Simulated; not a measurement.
**InBi (model cell, started as layered BN type): from the cell to its phonons**

Aim: the vibrations of InBi (model cell, started as layered BN type), their spectra, and whether the structure is stable.

Method: DFT LDA, scalar-relativistic, plane waves, PAW.

The structure was built from a prototype and need not be the compound's stable phase.

## 1. Starting point

Symmetry: P6_3/mmc, No. 194, hexagonal system. Conventional cell: a = 4.940 Å, b = 4.940 Å, c = 7.130 Å, α = 90.00°, β = 90.00°, γ = 120.00°. In has 3 Bi at 2.85 Å nearest. Nearest to Bi lie 3 In at 2.85 Å. Farther neighbours are not listed.

As a file:

```cif
data_structure
_symmetry_space_group_name_H-M 'P6_3/mmc'
_symmetry_Int_Tables_number 194
_cell_length_a 4.9398
_cell_length_b 4.9398
_cell_length_c 7.1300
_cell_angle_alpha 90.000
_cell_angle_beta 90.000
_cell_angle_gamma 120.000
_cell_volume 150.67
loop_
_atom_site_label
_atom_site_type_symbol
_atom_site_symmetry_multiplicity
_atom_site_Wyckoff_symbol
_atom_site_fract_x
_atom_site_fract_y
_atom_site_fract_z
_atom_site_occupancy
In1 In 2 c 0.33333 0.66667 0.25000 1
Bi1 Bi 2 d 0.66667 0.33333 0.25000 1
```

## 2. Bringing the structure to rest

The cell and atoms are relaxed, since residual forces and stress would shift the frequencies.

Contents of input.yaml:

```yaml
crystal:
  lattice:
    - [4.93981, 0.0, 0.0]
    - [-2.4699, 4.278, 0.0]
    - [0.0, 0.0, 7.13]
  atoms:
    - { symbol: In, position: [0.333333, 0.666667, 0.25] }
    - { symbol: In, position: [0.666667, 0.333333, 0.75] }
    - { symbol: Bi, position: [0.666667, 0.333333, 0.25] }
    - { symbol: Bi, position: [0.333333, 0.666667, 0.75] }
kpoints:
  mp_grid: { grid: [9, 9, 6] }
hamiltonian:
  xc: lda
scf:
  occupations: { method: gaussian, width: 0.1 }
output:
  forces: true
  stress: true
  eigenvalues: true
relax:
  adjacent_minimum: "off"
  f_tol: 0.005
  max_steps: 80
  cell: { stress_tol: 0.05 }
```

Command:

```
$ dft run input.yaml --threads 4 --pin off --max-ram 7168MiB --backend cpu --events-out ev --progress --plain --runs-dir out
```

Numbers of over 12 decimals in the logs are rounded to 6 here.

Output:

```text
Warning: the atoms were moved onto the symmetric positions of the space group found under crystal.symmetry.tolerance 1.0e-5 (fractional; no operation is sought that the atoms, as they stand in a round, miss by more than twice it, and no atom is moved by as much as it), and the run uses the moved positions. Before a round's move an operation carried an atom to 4.94e-6 Å from where it should land, the largest such dist [...]
Engine: dft, aarch64-unknown-linux-gnu
Pseudopotentials: kind: paw
Pseudopotential: In, paw, valence charge 13, recommended cutoff 420 eV (normal), In.paw
Pseudopotential: Bi, paw, valence charge 15, recommended cutoff 420 eV (normal), Bi.paw
Functional definition: SPW92
  exchange = slater_x
  correlation = pw_c
Crystal: 4 atoms, lattice volume = 150.675 Å³
Basis set: ecut = 420 eV, 2969 PW (Γ)
Bands: 34, of which v1, the nominal top of the filled ones, is band 28 counted from 1 (27 counted from 0)
Symmetry: 24 space group operations
Space group: P63/mmc (ITA 194), of the structure as read, at distance tolerance 5.3e-5 Å
k-points: 48 of 486
Non-local potential: In, projectors of the file, l = 0: 2, l = 1: 2, l = 2: 2, l = 3: 2
Non-local potential: Bi, projectors of the file, l = 0: 2, l = 1: 2, l = 2: 2, l = 3: 2
PAW form: soft (Blöchl's): semilocal exchange-correlation on the pseudo side does not see the compensation charge
PAW frozen core: In, regenerated for the run's functional, and the local potential with it (the file was generated under x = pbe(κ = 0.804, μ = 0.219515), c = pbe(β = 0.066725))
PAW frozen core: Bi, regenerated for the run's functional, and the local potential with it (the file was generated under x = pbe(κ = 0.804, μ = 0.219515), c = pbe(β = 0.066725))
PAW one-centre angular grid: In, 590 points (default); XC on 64 Gauss nodes
PAW one-centre angular grid: Bi, 590 points (default); XC on 64 Gauss nodes
Initial density: superposition of atomic densities (neutral atoms: chi_scale 0, normalization atom), corrected by the library's trained network
Initial wavefunctions: pseudopotential atomic-orbital guess
Functional: x = slater, c = lda
SCF iter   1: F=—  HF=-35084.895878 eV  |F-HF|=—  |Δ(HF+E_count)|=         —  Δρ=4.76e-3  dr2=1.92e-2  ethr=1.77e-3  ⟨swp⟩=6.4  Hψ=6913  notcnv=0
preconditioner: auto → LDOS  [metal: Δε(μ)=0.010 eV  Ē_g=17.307 eV  σ=0.100 eV  W_gap=0.06  n_scr=34 (ndim 8)  ℏωp=22.6 eV  f_vac=0.111  D(μ)=2.89/eV (n_scr^D=22)  β→1.0]
SCF iter   2: F=—  HF=-35084.895996 eV  |F-HF|=—  |Δ(HF+E_count)|=   1.18e-4  Δρ=3.16e-3  dr2=1.11e-2  ethr=3.44e-5  ⟨swp⟩=2.0  Hψ=3510  notcnv=0  defer=37
SCF iter   3: F=—  HF=-35084.890482 eV  |F-HF|=—  |Δ(HF+E_count)|=   5.51e-3  Δρ=3.41e-4  dr2=1.00e-4  ethr=1.98e-5  ⟨swp⟩=2.8  Hψ=3352  notcnv=0  defer=37
SCF iter   4: F=—  HF=-35084.890491 eV  |F-HF|=—  |Δ(HF+E_count)|=   8.66e-6  Δρ=6.00e-5  dr2=4.65e-6  ethr=1.79e-7  ⟨swp⟩=2.0  Hψ=2334  notcnv=0  defer=37
SCF iter   5: F=—  HF=-35084.890486 eV  |F-HF|=—  |Δ(HF+E_count)|=   5.22e-6  Δρ=1.51e-5  dr2=4.15e-7  ethr=8.31e-9  ⟨swp⟩=2.0  Hψ=2927  notcnv=0  defer=36
SCF iter   6: F=-35084.890486 eV  HF=-35084.890486 eV  |F-HF|=1.37e-9  |Δ(HF+E_count)|=   9.88e-8  Δρ=2.85e-6  dr2=1.52e-8  ethr=1.79e-10  ⟨swp⟩=9.1  Hψ=7655  notcnv=0
SCF 1 converged in 6 iterations: F = -35084.890486 eV  dr2 = 1.52e-8
  greatest PAW one-centre occupation: 0.987 electrons in one spin orbital (limit 2), on the Bi atom at site 3 (counted from 0), in its partial waves of l = 2
relax step   1: F+E_penalty+E_count = -35084.89048558 eV  Δ(F+E_penalty+E_count) = +0.000e0 eV  max|allowed force component| = 1.116e-16 eV/Å  Δτ_max = 0.0000 Å  P = -0.846 GPa  Ω = 150.675 Å³  (6 SCF iters, dr2 threshold 1.00e-7 eV, accepted)
Crystal: 4 atoms, lattice volume = 145.572 Å³
Basis set: ecut = 420 eV, 2849 PW (Γ)
Initial density: handed on by an earlier stage of this run
Initial wavefunctions: those handed on with the density
iter 1 solved again at ethr=1.07e-5 eV; its pass at ethr=3.10e-3 eV (dr2=6.01e-3 eV) is discarded
SCF iter   1: F=—  HF=-35085.115217 eV  |F-HF|=—  |Δ(HF+E_count)|=         —  Δρ=1.57e-3  dr2=6.16e-3  ethr=1.07e-5  ⟨swp⟩=1.8  Hψ=9843  notcnv=0
preconditioner: auto → LDOS  [metal: Δε(μ)=0.042 eV  Ē_g=17.433 eV  σ=0.100 eV  W_gap=0.23  n_scr=22 (ndim 8)  ℏωp=23.0 eV  f_vac=0.106  D(μ)=2.79/eV (n_scr^D=22)  β→1.0]
SCF iter   2: F=—  HF=-35085.113510 eV  |F-HF|=—  |Δ(HF+E_count)|=   1.71e-3  Δρ=4.88e-4  dr2=2.26e-4  ethr=1.07e-5  ⟨swp⟩=2.8  Hψ=2684  notcnv=0
SCF iter   3: F=—  HF=-35085.113585 eV  |F-HF|=—  |Δ(HF+E_count)|=   7.48e-5  Δρ=2.55e-4  dr2=9.63e-5  ethr=4.04e-7  ⟨swp⟩=2.0  Hψ=2931  notcnv=0
SCF iter   4: F=—  HF=-35085.113546 eV  |F-HF|=—  |Δ(HF+E_count)|=   3.91e-5  Δρ=5.25e-5  dr2=2.59e-6  ethr=1.72e-7  ⟨swp⟩=2.0  Hψ=2986  notcnv=0
SCF iter   5: F=-35085.113546 eV  HF=-35085.113546 eV  |F-HF|=3.80e-8  |Δ(HF+E_count)|=   5.54e-7  Δρ=1.26e-5  dr2=1.57e-7  ethr=7.14e-10  ⟨swp⟩=7.4  Hψ=7509  notcnv=0
SCF 2 converged in 5 iterations: F = -35085.113546 eV  dr2 = 1.57e-7
relax step   2: F+E_penalty+E_count = -35085.11354633 eV  Δ(F+E_penalty+E_count) = -2.231e-1 eV  max|allowed force component| = 6.014e-17 eV/Å  Δτ_max = 0.0000 Å  P = -0.651 GPa  Ω = 145.572 Å³  energy of the carried Pulay correction = +5.681e-4 eV  (5 SCF iters, dr2 threshold 4.00e-7 eV, accepted)
Crystal: 4 atoms, lattice volume = 141.160 Å³
Basis set: ecut = 420 eV, 2751 PW (Γ)
iter 1 solved again at ethr=8.30e-6 eV; its pass at ethr=3.10e-3 eV (dr2=4.65e-3 eV) is discarded
SCF iter   1: F=—  HF=-35085.290955 eV  |F-HF|=—  |Δ(HF+E_count)|=         —  Δρ=1.54e-3  dr2=4.64e-3  ethr=8.30e-6  ⟨swp⟩=2.2  Hψ=10323  notcnv=0
preconditioner: auto → LDOS  [metal: Δε(μ)=0.057 eV  Ē_g=17.515 eV  σ=0.100 eV  W_gap=0.31  n_scr=22 (ndim 8)  ℏωp=23.4 eV  f_vac=0.107  D(μ)=3.20/eV (n_scr^D=22)  β→1.0]
SCF iter   2: F=—  HF=-35085.289826 eV  |F-HF|=—  |Δ(HF+E_count)|=   1.13e-3  Δρ=4.50e-4  dr2=2.36e-4  ethr=8.28e-6  ⟨swp⟩=2.1  Hψ=2019  notcnv=0
SCF iter   3: F=—  HF=-35085.289859 eV  |F-HF|=—  |Δ(HF+E_count)|=   3.35e-5  Δρ=1.78e-4  dr2=4.89e-5  ethr=4.21e-7  ⟨swp⟩=2.0  Hψ=2905  notcnv=0
SCF iter   4: F=—  HF=-35085.289840 eV  |F-HF|=—  |Δ(HF+E_count)|=   1.94e-5  Δρ=4.22e-5  dr2=1.67e-6  ethr=8.74e-8  ⟨swp⟩=2.0  Hψ=2986  notcnv=0
SCF iter   5: F=-35085.289840 eV  HF=-35085.289840 eV  |F-HF|=1.22e-8  |Δ(HF+E_count)|=   3.51e-7  Δρ=6.97e-6  dr2=4.33e-8  ethr=7.14e-10  ⟨swp⟩=7.3  Hψ=7710  notcnv=0
SCF 3 converged in 5 iterations: F = -35085.289840 eV  dr2 = 4.33e-8
relax step   3: F+E_penalty+E_count = -35085.28983966 eV  Δ(F+E_penalty+E_count) = -1.763e-1 eV  max|allowed force component| = 5.609e-17 eV/Å  Δτ_max = 0.0000 Å  P = -0.166 GPa  Ω = 141.160 Å³  energy of the carried Pulay correction = +1.072e-3 eV  (5 SCF iters, dr2 threshold 4.00e-7 eV, accepted)
[...]
relax step   4: F+E_penalty+E_count = -35085.32048160 eV  Δ(F+E_penalty+E_count) = -3.064e-2 eV  max|allowed force component| = 7.633e-17 eV/Å  Δτ_max = 0.0000 Å  P = -1.317 GPa  Ω = 146.187 Å³  energy of the carried Pulay correction = +4.079e-4 eV  (5 SCF iters, dr2 threshold 4.00e-7 eV, accepted)
[...]
relax step   5: F+E_penalty+E_count = -35085.35692413 eV  Δ(F+E_penalty+E_count) = -3.644e-2 eV  max|allowed force component| = 1.550e-16 eV/Å  Δτ_max = 0.0000 Å  P = +1.416 GPa  Ω = 135.837 Å³  energy of the carried Pulay correction = +1.708e-3 eV  (6 SCF iters, dr2 threshold 4.00e-7 eV, accepted)
[...]
relax step   6: F+E_penalty+E_count = -35085.37480526 eV  Δ(F+E_penalty+E_count) = -1.788e-2 eV  max|allowed force component| = 6.014e-17 eV/Å  Δτ_max = 0.0000 Å  P = -0.171 GPa  Ω = 140.808 Å³  energy of the carried Pulay correction = +1.081e-3 eV  (5 SCF iters, dr2 threshold 4.00e-7 eV, accepted)
[...]
relax step   7: F+E_penalty+E_count = -35085.37522988 eV  Δ(F+E_penalty+E_count) = -4.246e-4 eV  max|allowed force component| = 3.816e-17 eV/Å  Δτ_max = 0.0000 Å  P = -0.003 GPa  Ω = 140.244 Å³  energy of the carried Pulay correction = +1.151e-3 eV  (4 SCF iters, dr2 threshold 1.66e-7 eV, accepted)
Initial wavefunctions: pseudopotential atomic-orbital guess (no wavefunctions were taken with the density)
iter 1 solved again at ethr=2.99e-8 eV; its pass at ethr=3.10e-3 eV (dr2=1.67e-5 eV) is discarded
SCF iter   1: F=—  HF=-35085.374561 eV  |F-HF|=—  |Δ(HF+E_count)|=         —  Δρ=2.69e-4  dr2=3.31e-6  ethr=2.99e-8  ⟨swp⟩=4.0  Hψ=12368  notcnv=0
preconditioner: auto → LDOS  [metal: Δε(μ)=0.026 eV  Ē_g=17.550 eV  σ=0.100 eV  W_gap=0.15  n_scr=22 (ndim 8)  ℏωp=23.5 eV  f_vac=0.112  D(μ)=2.54/eV (n_scr^D=20)  β→1.0]
SCF iter   2: F=—  HF=-35085.374701 eV  |F-HF|=—  |Δ(HF+E_count)|=   1.40e-4  Δρ=7.16e-6  dr2=4.46e-8  ethr=5.90e-9  ⟨swp⟩=2.0  Hψ=2900  notcnv=0
SCF iter   3: F=—  HF=-35085.374701 eV  |F-HF|=—  |Δ(HF+E_count)|=   1.20e-8  Δρ=4.43e-6  dr2=2.11e-8  ethr=7.96e-11  ⟨swp⟩=2.0  Hψ=2986  notcnv=0
SCF iter   4: F=—  HF=-35085.374701 eV  |F-HF|=—  |Δ(HF+E_count)|=   1.04e-8  Δρ=1.13e-6  dr2=1.47e-9  ethr=3.76e-11  ⟨swp⟩=2.0  Hψ=2705  notcnv=0
SCF iter   5: F=—  HF=-35085.374701 eV  |F-HF|=—  |Δ(HF+E_count)|=  6.69e-10  Δρ=2.11e-7  dr2=4.81e-11  ethr=2.63e-12  ⟨swp⟩=2.0  Hψ=2976  notcnv=0
SCF iter   6: F=-35085.374701 eV  HF=-35085.374701 eV  |F-HF|=1.46e-11  |Δ(HF+E_count)|=  2.91e-11  Δρ=2.08e-8  dr2=6.99e-13  ethr=1.00e-12  ⟨swp⟩=5.3  Hψ=5964  notcnv=0
SCF 8 converged in 6 iterations: F = -35085.374701 eV  dr2 = 6.99e-13
relax step   8: F+E_penalty+E_count = -35085.37470084 eV  Δ(F+E_penalty+E_count) = +5.290e-4 eV  max|allowed force component| = 3.469e-17 eV/Å  Δτ_max = 0.0000 Å  P = -0.010 GPa  Ω = 140.244 Å³  stress off target by 1.04e-2 GPa  SCF on the basis re-selected at this cell (its energy is not comparable with the rows above)  (6 SCF iters)
basis re-selected at this cell: Δ(F+E_penalty+E_count) = +5.290e-4 eV, ΔP = -0.007 GPa vs the last step (what re-selecting the basis moved, of the pressure what is left beyond the Pulay correction that the steps carried, after the strain that the cell walked since its last selection, with what the two solves' SCF thresholds leave and, on support functions, any second-order correction that the steps lacked; it is no measure of the basis error at this ecutwfc). The dense FFT grid was sized anew with the basis: this SCF ran on 36×36×45 points, the steps before it on 36×36×48, so part of this shift can come from that change (see relax.cell in the input reference). [rest of the remark cut]
SCF converged after 6 iterations
Free energy (F): -35085.374701 eV
Harris-Foulkes:  -35085.374701 eV  (|F-HF|=1.46e-11)
Internal energy: -35085.362017 eV  (E = F + TS)
E sigma→0 (E₀):  -35085.368359 eV
Entropy (-TS):   -0.012684 eV (-3.171 meV/atom)
Fermi energy:    7.625891 eV
--- Per-component energies (eV) ---
  E_band       = -382.834340
  E_kinetic    = 1094.861076
  E_local      = -6182.534056  (includes V_loc(G=0)·N_el)
  E_nonlocal   = 1864.483594
  E_hartree    = 2256.228766
  E_xc         = -728.292046
  E_vxc        = -491.697334  (∫ρ·V_xc dr)
  E_paw        = -28734.048652  (= ΣΔE_a)
  E_vpaw       = -1180.404063  (= ΣTr[D̂ρ^β])
  E_aug_tail   = -0.001021  (compensation charges beyond the density's cutoff)
  E_ewald      = -4656.618982
  E_core_change = 0.559303  (= ΣΔE_core)
  E_smearing   = -0.012684  (= −TS)
  E_closure    = 0.000000  (closes the sum)
  Σ components = -35085.374701   (vs F -35085.374701, Δ=0.00e0)
--- Forces (eV/Å), atoms counted from 1 ---
  atom   1  In     0.00000000     0.00000000     0.00000000
  atom   2  In     0.00000000     0.00000000     0.00000000
  atom   3  Bi     0.00000000    -0.00000000     0.00000000
  atom   4  Bi    -0.00000000     0.00000000     0.00000000
  max |Σ_I F_I| component: 2.78e-17 eV/Å
--- Stress (GPa, compression-positive) ---
       -0.010370       0.000000       0.000000
        0.000000      -0.010370      -0.000000
        0.000000      -0.000000      -0.008902
  P = ⅓ Tr σ = -0.0099 GPa (-0.099 kbar)
--- Band table (eV; the first three rows and the last of 48) ---
  k-point 0: bands = [... 24 lower, 5.6577, 5.6577, 5.9327, 7.6007, 7.7024, 7.7024, 9.8415, 9.8415, ... 2 higher]
  k-point 1: bands = [... 24 lower, 5.2142, 5.7684, 5.7684, 7.5396, 7.5396, 8.6080, 9.8622, 9.8622, ... 2 higher]
  k-point 2: bands = [... 24 lower, 6.0860, 6.0860, 6.4008, 7.1033, 7.1033, 10.0120, 10.0578, 10.0578, ... 2 higher]
  k-point 47: bands = [... 24 lower, 4.8423, 4.8423, 8.5094, 8.5094, 10.1384, 10.1384, 10.8872, 10.8872, ... 2 higher]
--- Relaxed structure (7 steps of the walk, 7 accepted, 1 SCFs on fresh bases) ---
  F+E_penalty+E_count = -35085.37470084 eV   max|allowed force component| = 3.469e-17 eV/Å   (the final SCF, on the basis selected at the relaxed cell)
  cell:  # Å, volume = 140.2443 Å³
    - [5.137684, -3.0023862631568304e-6, 0.0]
    - [-2.568839, 4.449366, 0.0]
    - [0.0, 0.0, 6.135076]
  atoms:
    - { symbol: In, position: [0.333333, 0.666667, 0.25] }
    - { symbol: In, position: [0.666667, 0.333333, 0.75] }
    - { symbol: Bi, position: [0.666667, 0.333333, 0.25] }
    - { symbol: Bi, position: [0.333333, 0.666667, 0.75] }
```

Elapsed: 26 s, on 4 threads of Arm Neoverse V2, shared host; peak memory 0.58 GiB; 99 s of CPU time.

Step by step:

```csv
step,energy less that of the first step (eV),largest force component (eV/Å),pressure (GPa),volume (Å³)
1,0.0000,0.0000,-0.85,150.67
2,-0.2231,0.0000,-0.65,145.57
3,-0.3994,0.0000,-0.17,141.16
4,-0.4300,0.0000,-1.32,146.19
5,-0.4664,0.0000,1.42,135.84
6,-0.4843,0.0000,-0.17,140.81
7,-0.4847,0.0000,0.00,140.24
8*,-0.4842,0.0000,-0.01,140.24
```

Relaxation steps marked * repeat the geometry before them on a plane-wave basis chosen anew for their cell, so energy and pressure can jump there.

The run keeps the 24 symmetry operations that it works with, so distortions that break them were not tested.

```
     cell as run  before  after   change
           a (Å)   4.940  5.138   +4.0 %
           b (Å)   4.940  5.138   +4.0 %
           c (Å)   7.130  6.135  -14.0 %
volume (Å³/atom)   37.67  35.06   -6.9 %
```

The relaxed structure:

```cif
data_structure
_symmetry_space_group_name_H-M 'P 1'
_symmetry_Int_Tables_number 1
_cell_length_a 5.1377
_cell_length_b 5.1377
_cell_length_c 6.1351
_cell_angle_alpha 90.000
_cell_angle_beta 90.000
_cell_angle_gamma 120.000
_cell_volume 140.24
loop_
_atom_site_label
_atom_site_type_symbol
_atom_site_fract_x
_atom_site_fract_y
_atom_site_fract_z
_atom_site_occupancy
In1 In 0.33333 0.66667 0.25000 1
In2 In 0.66667 0.33333 0.75000 1
Bi3 Bi 0.66667 0.33333 0.25000 1
Bi4 Bi 0.33333 0.66667 0.75000 1
```

Numbers from this step:

- pressure: -0.009880 GPa
- volume per atom: 35.06 Å³
- gap on the k-mesh: 0 eV

In this step the volume went from 37.67 to 35.06 Å³/atom.

## 3. Tight relaxation

Phonons need a cell at rest on their own settings, so the relaxation is repeated with tight tolerances on forces and stress on the k mesh and occupations of the first response run.

Contents of input.yaml:

```yaml
crystal:
  lattice:
    - [5.1376839443, -3.0024e-06, 0.0]
    - [-2.568839372, 4.4493663135, 0.0]
    - [0.0, 0.0, 6.1350755582]
  atoms:
    - { symbol: In, position: [0.3333333333, 0.6666666667, 0.25] }
    - { symbol: In, position: [0.6666666667, 0.3333333333, 0.75] }
    - { symbol: Bi, position: [0.6666666667, 0.3333333333, 0.25] }
    - { symbol: Bi, position: [0.3333333333, 0.6666666667, 0.75] }
kpoints:
  mp_grid: { grid: [10, 10, 6] }
hamiltonian:
  xc: lda
scf:
  occupations: { method: methfessel_paxton, width: 0.15 }
output:
  forces: true
  stress: true
  eigenvalues: true
  write_density: true
  write_potential: true
  elf: true
  volumetric_format: npy
relax:
  adjacent_minimum: "off"
  f_tol: 0.001
  max_steps: 60
  cell: { stress_tol: 0.01 }
```

Output:

```text
[...]
Crystal: 4 atoms, lattice volume = 140.244 Å³
Basis set: ecut = 420 eV, 2739 PW (Γ)
Bands: 34, of which v1, the nominal top of the filled ones, is band 28 counted from 1 (27 counted from 0)
Symmetry: 24 space group operations
[...]
k-points: 56 of 600
[...]
--- Relaxed structure (3 steps of the walk, 3 accepted, 1 SCFs on fresh bases) ---
[...]
cell:  # Å, volume = 140.0678 Å³
    - [5.130185, -2.9980151762031608e-6, 0.0]
    - [-2.565090, 4.442872, 0.0]
    - [0.0, 0.0, 6.145277]
  atoms:
    - { symbol: In, position: [0.333333, 0.666667, 0.25] }
    - { symbol: In, position: [0.666667, 0.333333, 0.750000] }
    - { symbol: Bi, position: [0.666667, 0.333333, 0.25] }
    - { symbol: Bi, position: [0.333333, 0.666667, 0.750000] }
[key lines of the parts left out:]
SCF converged after 4 iterations
Free energy (F): -35085.372269 eV
Fermi energy:    7.649852 eV
P = ⅓ Tr σ = -0.0037 GPa (-0.037 kbar)
```

Wall time 16 s (4 threads); peak memory 0.57 GiB; 63 s of CPU time.

Step by step:

```csv
step,energy less that of the first step (eV),largest force component (eV/Å),pressure (GPa),volume (Å³)
1,0.0000,0.0000,-0.04,140.24
2,-0.0003,0.0000,0.01,140.01
3,-0.0003,0.0000,0.00,140.07
4*,-0.0003,0.0000,0.00,140.07
```

Relaxation steps marked * repeat the geometry before them on a plane-wave basis chosen anew for their cell, so energy and pressure can jump there.

Forces are held to the 24 operations that the run works with; a distortion that breaks them can't arise in this run.

```csv
"conventional cell, symmetrised",before,after,change
a (Å),5.138,5.130,-0.1 %
b (Å),5.138,5.130,-0.1 %
c (Å),6.135,6.145,+0.2 %
volume (Å³/atom),35.06,35.02,-0.1 %
```

Numbers from this step:

```yaml
pressure: -0.003679 GPa
volume_per_atom: 35.02 Å³
```

Valence density in the ac plane at fractional y = 0.333, with atoms of In and Bi within 0.2 Å of it. It is the smooth field of the valence electrons, not physical close to the nuclei.

Ten steps, logarithmic in the rise over the least value, from '_' (0 e/Å³) to '@' (11 e/Å³), each cell a mean:
```
______________..::::::..____
____________..::==++==--..__
............::==##%%##++::..
............::++%%@@@@**--..
............::++%%@@%%**--..
__________....--++****==::..
____________..::------::..__
______________..::::::..____
____________....::--::::..__
____________..--==++++--::..
__________..::++##%%##++--..
..______....--**%%@@%%##==::
..______....--**%%%%%%**--..
__________..::==**##**==::..
____________..::--==--::..__
______________..::::::..____
```
Columns run along a (5.1 Å), rows up along c (6.1 Å). Atoms in or near the plane, at fractional coordinates: In at (0.67, 0.75), Bi at (0.67, 0.25).

ELF in the ac plane at fractional y = 0.333, with atoms of In and Bi within 0.2 Å of it. It is the smooth field of the valence electrons, not physical close to the nuclei.

Ten even steps from '_' (0.00) to '@' (0.46), each cell a mean:
```
::------::--==**********==--
++++****++++++++++++++++++++
##%%%%%%####++++--..--++++**
%%@@@@@@%%##++++..____==++##
%%%%@@@@%%##++++..__..++++##
**######****++++++==++++++**
--======--==++++++++++++++==
::::::::::::==**######**==::
::::::::::--++%%@@@@@@%%**--
==========**%%@@@@@@@@@@%%**
**++++++**%%@@@@**==++%%@@@@
##******##@@@@%%----::##@@@@
##**++**##@@@@@@==::--%%@@@@
++++++++++##@@@@%%##%%@@@@%%
----------==##%%@@@@@@@@##++
..::::::..::==##%%@@%%##++::
```
Columns run along a (5.1 Å), rows up along c (6.1 Å). Atoms in or near the plane, at fractional coordinates: In at (0.67, 0.75), Bi at (0.67, 0.25).

Electrostatic potential energy in the ac plane at fractional y = 0.333, with atoms of In and Bi within 0.2 Å of it. With pseudopotentials it is smooth inside the atoms' cores, unlike the true potential.

Ten even steps from '0' (-70 eV) to '9' (11 eV), each cell a mean:
```
99999999999999
99999998767899
99999997444689
99999986444589
99999986444589
99999998655799
99999999888999
99999999999999
99999999989999
99999998656899
99999986201589
99999984000379
99999985000489
99999997424789
99999999878999
99999999999999
```
Columns run along a (5.1 Å; values clipped at the 3rd and 97th percentile), rows up along c (6.1 Å). Atoms in or near the plane, at fractional coordinates: In at (0.67, 0.75), Bi at (0.67, 0.25).

The forces vanish by symmetry and the pressure is -0.004 GPa, within the tolerances set. The cell now holds 35.02 Å³/atom.

(Continued in part 2 of 2.)

[Logs are printed without paths, hosts, clocks, repeated set-up lines and the standing remarks that a program may print on its own settings, such as how far it seeks lower states.]

[Hosts, paths, dates, database ids (printed as entryN), source tags and the programs' standing remarks are cut or masked in the printed files.]
